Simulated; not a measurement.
# ZnIn (hypothetical): pressure against volume, fitted and tested on a withheld row

System: ZnIn (hypothetical), 1 In and 1 Zn in the cell, space group Fm-3m. From the study “ZnIn (hypothetical, Fm-3m): a volume series of phonon spectra”.

Method: DFT PBE, scalar-relativistic, plane waves, PAW. Settings shared by all rows: cutoff 420 eV, 12×12×12 k-mesh, Methfessel-Paxton occupations, smearing width 0.15 eV. Imaginary modes appear at V/V0 = 0.97, 0.985, 1, 1.015, 1.03 and 1.05, so too few stable volumes remain for a free-energy fit. In a metal soft modes also hang on the k-mesh and the smearing, which were not converged here.

Each row is one run; the cell is scaled evenly and the fractional positions agree within 0.0002.

Results; the value marked ? is withheld (times on 4 threads of Arm Neoverse V2, shared host):

```csv
volume (Å³/atom),pressure (GPa),time
22.851,1.297,0.77 s
23.205,0.619,0.82 s
23.912,?,0.81 s
24.265,-1.022,0.84 s
24.736,-1.555,0.81 s
```

Q: Choose a law, fit it, and give the withheld pressure (volume = 23.912 Å³/atom).

**Law.** The bulk modulus is B = −dP/d ln V, and it changes with volume, so the pressure is fitted as a parabola in u = ln(V/23.912). In symbols, P = c0 + c1 u + c2 u², with pressure in GPa.

**Fit.** Least squares on 4 rows gives c0 = -0.54123, c1 = -34.504 and c2 = 133.467.

```csv
volume (Å³/atom),u,computed,fit,computed − fit
22.851,-0.045386,1.297,1.2997,-0.0027
23.205,-0.030013,0.619,0.6145,0.0045
24.265,0.014655,-1.022,-1.0182,-0.0038
24.736,0.033879,-1.555,-1.5570,0.0020
```

At V = 23.912, where u = 0, the slope gives B = −dP/d ln V = 34.5 GPa. The fit crosses zero pressure at u = -0.0148, V = 23.56 Å³/atom.

**Prediction.** At volume = 23.912 Å³/atom, u = 0, so the law predicts -0.5412 GPa. The computed value is -0.548 GPa, 0.0068 below the prediction (1.3 % of it). The row lies between fitted rows, so this is an interpolation.

[Logs are printed without paths, hosts, clocks, repeated set-up lines and the standing remarks that a program may print on its own settings, such as how far it seeks lower states.]

[Hosts, paths, dates, database ids (printed as entryN), source tags and the programs' standing remarks are cut or masked in the printed files.]

[A step with changed settings may run another functional than the one named; its input shows which.]
